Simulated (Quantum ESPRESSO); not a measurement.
## Collinear magnetic orders of Fe2Ge with Quantum ESPRESSO

Wanted: the moments of Fe2Ge and the energy of each order that was tried.

Method: LDA; plane waves with GBRV 1.5 LDA potentials, no spin-orbit coupling, in Quantum ESPRESSO 7.5.

**1. Starting point**

The structure is hexagonal, space group P6_3/mmc (No. 194). The conventional cell has a = 4.133 Å, b = 4.133 Å, c = 5.009 Å, α = 90.00°, β = 90.00°, γ = 120.00°. Fe has 8 Fe at 2.50 to 2.69 Å and 6 Ge at 2.69 Å nearest. Nearest to Fe lie 5 Ge at 2.39 to 2.50 Å and 6 Fe at 2.69 Å. Ge has 11 Fe at 2.39 to 2.69 Å nearest. Farther neighbours are not listed.

The cell comes from Materials Project 2023-11-01, a database of computed structures, and need not be the stable phase.

**2. Run 1, typed as ferro ++++**

The signs are those of the starting moments on the seeded atoms, the atoms that are given a moment.

pw.in reads:

```
&CONTROL
  calculation = 'scf'
  prefix = 'pwscf'
  outdir = './tmp'
  pseudo_dir = './pseudo'
  disk_io = 'nowf'
/
&SYSTEM
  ibrav = 0
  nat = 6
  ntyp = 2
  ecutwfc = 40
  ecutrho = 280
  nbnd = 64
  occupations = 'smearing'
  smearing = 'fd'
  degauss = 0.00734986
  nspin = 2
  starting_magnetization(1) = 0.175
  starting_magnetization(2) = 0
/
&ELECTRONS
  conv_thr = 1.2d-08
  electron_maxstep = 150
  mixing_beta = 0.3
/
ATOMIC_SPECIES
Fe     55.8450 fe_lda_v1.5.uspp.F.UPF
Ge     72.6300 ge_lda_v1.4.uspp.F.UPF
CELL_PARAMETERS angstrom
   4.1328681392    0.0000000000    0.0000000000
  -2.0664340696    3.5791687991    0.0000000000
   0.0000000000    0.0000000000    5.0087520000
ATOMIC_POSITIONS crystal
Fe      0.0000000000    0.0000000000    0.0000000000
Fe      0.0000000000    0.0000000000    0.5000000000
Fe      0.6666666700    0.3333333300    0.7500000000
Fe      0.3333333300    0.6666666700    0.2500000000
Ge      0.6666666700    0.3333333300    0.2500000000
Ge      0.3333333300    0.6666666700    0.7500000000
K_POINTS automatic
8 8 8 0 0 0
```

Run with:

```bash
$ OMP_NUM_THREADS=1 mpirun -n 4 pw.x -nk 4 -in pw.in > pw.out
```

What it wrote:

```text
Program PWSCF v.7.5 starts

     Message from routine setup:
     using ibrav=0 with symmetry is DISCOURAGED, use correct ibrav instead

     K-points division:     npool     =       4
     Subspace diagonalization in iterative solution of the eigenvalue problem:

     G-vector sticks info
     --------------------
     sticks:   dense  smooth     PW     G-vecs:    dense   smooth      PW
     Sum        1165     673    199                39567    17127    2811

     Using Slab Decomposition

     bravais-lattice index     =            0
     lattice parameter (alat)  =       7.8100  a.u.
     unit-cell volume          =     499.9883 (a.u.)^3
     number of atoms/cell      =            6
     number of atomic types    =            2
     number of electrons       =        92.00
     number of Kohn-Sham states=           64
     kinetic-energy cutoff     =      40.0000  Ry
     charge density cutoff     =     280.0000  Ry
     scf convergence threshold =      1.2E-08
     mixing beta               =       0.3000
     number of iterations used =            8  plain     mixing
     Exchange-correlation=  SLA  PZ   NOGX NOGC
                           (   1   1   0   0   0   0   0)

     celldm(1)=   7.809989  celldm(2)=   0.000000  celldm(3)=   0.000000
     celldm(4)=   0.000000  celldm(5)=   0.000000  celldm(6)=   0.000000

     crystal axes: (cart. coord. in units of alat)
               a(1) = (   1.000000   0.000000   0.000000 )
               a(2) = (  -0.500000   0.866025   0.000000 )
               a(3) = (   0.000000   0.000000   1.211931 )

     reciprocal axes: (cart. coord. in units 2 pi/alat)
               b(1) = (  1.000000  0.577350 -0.000000 )
               b(2) = (  0.000000  1.154701  0.000000 )
               b(3) = (  0.000000 -0.000000  0.825129 )

     PseudoPot. # 1 for Fe read from file:
     fe_lda_v1.5.uspp.F.UPF
     Pseudo is Ultrasoft + core correction, Zval = 16.0
     Generated by new atomic code, or converted to UPF format
     Using radial grid of  861 points,  6 beta functions with:
                l(1) =   0
                l(2) =   0
                l(3) =   1
                l(4) =   1
                l(5) =   2
                l(6) =   2
     Q(r) pseudized with  8 coefficients,  rinner =    1.000   1.000   1.000
                                                       1.000   1.000

     PseudoPot. # 2 for Ge read from file:
     ge_lda_v1.4.uspp.F.UPF
     Pseudo is Ultrasoft + core correction, Zval = 14.0
     Generated by new atomic code, or converted to UPF format
     Using radial grid of  873 points,  6 beta functions with:
                l(1) =   0
                l(2) =   0
                l(3) =   1
                l(4) =   1
                l(5) =   2
                l(6) =   2
     Q(r) pseudized with  8 coefficients,  rinner =    1.400   1.400   1.400
                                                       1.400   1.400

     atomic species   valence    mass     pseudopotential
     Fe               16.00    55.84500     Fe( 1.00)
     Ge               14.00    72.63000     Ge( 1.00)

     Starting magnetic structure
     atomic species   magnetization
     Fe              0.175
     Ge              0.000

     24 Sym. Ops., with inversion, found (12 have fractional translation)

   Cartesian axes

     site n.     atom                  positions (alat units)
         1        Fe     tau(   1) = (   0.0000000   0.0000000   0.0000000  )
         2        Fe     tau(   2) = (   0.0000000   0.0000000   0.6059656  )
         3        Fe     tau(   3) = (   0.5000000   0.2886751   0.9089484  )
         4        Fe     tau(   4) = (  -0.0000000   0.5773503   0.3029828  )
         5        Ge     tau(   5) = (   0.5000000   0.2886751   0.3029828  )
         6        Ge     tau(   6) = (  -0.0000000   0.5773503   0.9089484  )

     number of k points=    50  Fermi-Dirac smearing, width (Ry)=  0.0073
                       cart. coord. in units 2pi/alat
        k(    1) = (   0.0000000   0.0000000   0.0000000), wk =   0.0019531
        k(    2) = (   0.0000000   0.0000000   0.1031412), wk =   0.0039062
        k(    3) = (   0.0000000   0.0000000   0.2062823), wk =   0.0039062
        k(    4) = (   0.0000000   0.0000000   0.3094235), wk =   0.0039062
        k(    5) = (   0.0000000   0.0000000  -0.4125647), wk =   0.0019531
        [... 45 further k-points ...]

     Dense  grid:    39567 G-vectors     FFT dimensions: (  45,  45,  54)

     Smooth grid:    17127 G-vectors     FFT dimensions: (  32,  32,  40)

     Check: negative core charge=   -0.000043
     Generating pointlists ...
     new r_m :   0.2382 (alat units)  1.8600 (a.u.) for type    1
     new r_m :   0.2382 (alat units)  1.8600 (a.u.) for type    2

     Initial potential from superposition of free atoms

     starting charge      87.9986, renormalised to      92.0000
     Starting wfcs are   70 randomized atomic wfcs

     Self-consistent Calculation

     iteration #  1     ecut=    40.00 Ry     beta= 0.30
     Davidson diagonalization with overlap
     ethr =  1.00E-02,  avg # of iterations =  3.8

     total energy              =   -1427.12875757 Ry
     estimated scf accuracy    <       3.48624993 Ry

     total magnetization       =     8.37 Bohr mag/cell
     absolute magnetization    =     8.73 Bohr mag/cell

     iteration #  2     ecut=    40.00 Ry     beta= 0.30
     Davidson diagonalization with overlap
     ethr =  3.79E-03,  avg # of iterations =  2.0

     total energy              =   -1426.95289817 Ry
     estimated scf accuracy    <       2.39162367 Ry

     total magnetization       =     7.60 Bohr mag/cell
     absolute magnetization    =     8.17 Bohr mag/cell

     iteration #  3     ecut=    40.00 Ry     beta= 0.30
     Davidson diagonalization with overlap
     ethr =  2.60E-03,  avg # of iterations =  1.7

     total energy              =   -1426.76422156 Ry
     estimated scf accuracy    <      16.01541297 Ry

     total magnetization       =     5.79 Bohr mag/cell
     absolute magnetization    =     6.27 Bohr mag/cell

     [... further iterations left out ...]

     iteration # 13     ecut=    40.00 Ry     beta= 0.30
     Davidson diagonalization with overlap
     ethr =  1.96E-09,  avg # of iterations =  2.0

     total energy              =   -1427.43326829 Ry
     estimated scf accuracy    <       0.00000047 Ry

     total magnetization       =     7.30 Bohr mag/cell
     absolute magnetization    =     7.78 Bohr mag/cell

     iteration # 14     ecut=    40.00 Ry     beta= 0.30
     Davidson diagonalization with overlap
     ethr =  5.12E-10,  avg # of iterations =  1.5

     total energy              =   -1427.43326838 Ry
     estimated scf accuracy    <       0.00000005 Ry

     total magnetization       =     7.30 Bohr mag/cell
     absolute magnetization    =     7.78 Bohr mag/cell

     iteration # 15     ecut=    40.00 Ry     beta= 0.30
     Davidson diagonalization with overlap
     ethr =  5.67E-11,  avg # of iterations =  1.6

     total energy              =   -1427.43326840 Ry
     estimated scf accuracy    <       0.00000004 Ry

     total magnetization       =     7.30 Bohr mag/cell
     absolute magnetization    =     7.78 Bohr mag/cell

     iteration # 16     ecut=    40.00 Ry     beta= 0.30
     Davidson diagonalization with overlap
     ethr =  4.33E-11,  avg # of iterations =  1.9

     Magnetic moment per site  (integrated on atomic sphere of radius R)
     atom   1 (R=0.238)  charge= 14.1837  magn=  2.3070
     atom   2 (R=0.238)  charge= 14.1837  magn=  2.3070
     atom   3 (R=0.238)  charge= 14.3349  magn=  1.3636
     atom   4 (R=0.238)  charge= 14.3349  magn=  1.3636
     atom   5 (R=0.238)  charge= 11.7421  magn= -0.0488
     atom   6 (R=0.238)  charge= 11.7421  magn= -0.0488

     End of self-consistent calculation

     Number of k-points >= 100: set verbosity='high' to print the bands.

     the Fermi energy is    16.9818 ev

!    total energy              =   -1427.43326841 Ry
     estimated scf accuracy    <          2.8E-09 Ry
     smearing contrib. (-TS)   =      -0.01549906 Ry
     internal energy E=F+TS    =   -1427.41776934 Ry

     The total energy is F=E-TS. E is the sum of the following terms:
     one-electron contribution =    -667.01658956 Ry
     hartree contribution      =     403.29832256 Ry
     xc contribution           =    -230.22576471 Ry
     ewald contribution        =    -933.47373764 Ry

     total magnetization       =     7.30 Bohr mag/cell
     absolute magnetization    =     7.77 Bohr mag/cell

     convergence has been achieved in  16 iterations

=------------------------------------------------------------------------------=
   JOB DONE.
=------------------------------------------------------------------------------=
```

The job ended after 89 s (4 MPI ranks of Arm Neoverse V1, shared host; peak memory 0.62 GiB).

Spin moment in the atom's sphere by atom:

| atom | spin moment in the atom's sphere (μB) |
| --- | --- |
| Fe1 | 2.31 |
| Fe2 | 2.31 |
| Fe3 | 1.36 |
| Fe4 | 1.36 |
| Ge5 | -0.05 |
| Ge6 | -0.05 |

Read from the output:

```yaml
smearing_term_ts: 0.2109 eV
magnetization: 7.3 μB
absolute_magnetization: 7.775 μB
final_state: ferromagnetic
```

Spin density in the ac plane at fractional y = 0.333, with atoms of Fe and Ge within 0.2 Å of it.

Ten even steps from '_' (0.0 e/Å³) to '@' (3.0 e/Å³), each cell a mean:
```
____________________________
____________________________
________________::==::______
______________..**@@**..____
______________..==##==..____
________________......______
____________________________
____________________________
____________________________
____________________________
____________________________
____________________________
____________________________
____________________________
____________________________
____________________________
```
Columns run along a (4.1 Å), rows up along c (5.0 Å). Atoms in or near the plane, at fractional coordinates: Fe at (0.67, 0.75), Ge at (0.67, 0.25).

Valence density in the ac plane at fractional y = 0.333, with atoms of Fe and Ge within 0.2 Å of it. It is the smooth field of the valence electrons, not physical close to the nuclei.

Values in e/Å³, 16 rows by 14 columns, each cell a mean:
```
 0  0  0  0  0  0  0  0  0  0  0  0  0  0
 0  0  0  0  0  0  0  1  2  3  2  1  0  0
 0  0  0  0  0  0  1  2  9 15  9  2  1  0
 0  0  0  0  0  0  1  5 20 22 20  4  1  0
 0  0  0  0  0  0  1  3 15 21 14  3  1  0
 0  0  0  0  0  0  0  1  4  6  4  1  0  0
 0  0  0  0  0  0  0  0  1  1  1  0  0  0
 0  0  0  0  0  0  0  0  0  0  0  0  0  0
 0  0  0  0  0  0  0  0  0  0  0  0  0  0
 0  0  0  0  0  0  0  1  1  1  1  1  0  0
 0  0  0  0  0  0  0  1  7 15  7  1  0  0
 0  0  0  0  0  0  1  3 20 45 19  2  1  0
 0  0  0  0  0  0  1  2 13 28 13  2  1  0
 0  0  0  0  0  0  0  1  2  3  2  1  0  0
 0  0  0  0  0  0  0  0  1  1  1  0  0  0
 0  0  0  0  0  0  0  0  0  0  0  0  0  0
```
Columns run along a (4.1 Å), rows up along c (5.0 Å). Atoms in or near the plane, at fractional coordinates: Fe at (0.67, 0.75), Ge at (0.67, 0.25).

(Continued in part 2 of 2.)

[Logs and program files are shortened in this print: banners, set-up blocks, solver, clock and traceback lines can be left out without a mark of their own.]

[Logs are printed without paths, hosts, clocks, repeated set-up lines and the standing remarks that a program may print on its own settings, such as how far it seeks lower states.]

[Hosts, paths, dates, database ids (printed as entryN), source tags and the programs' standing remarks are cut or masked in the printed files.]

[Where a cell is said to come from a database of computed structures, the database is the Materials Project.]
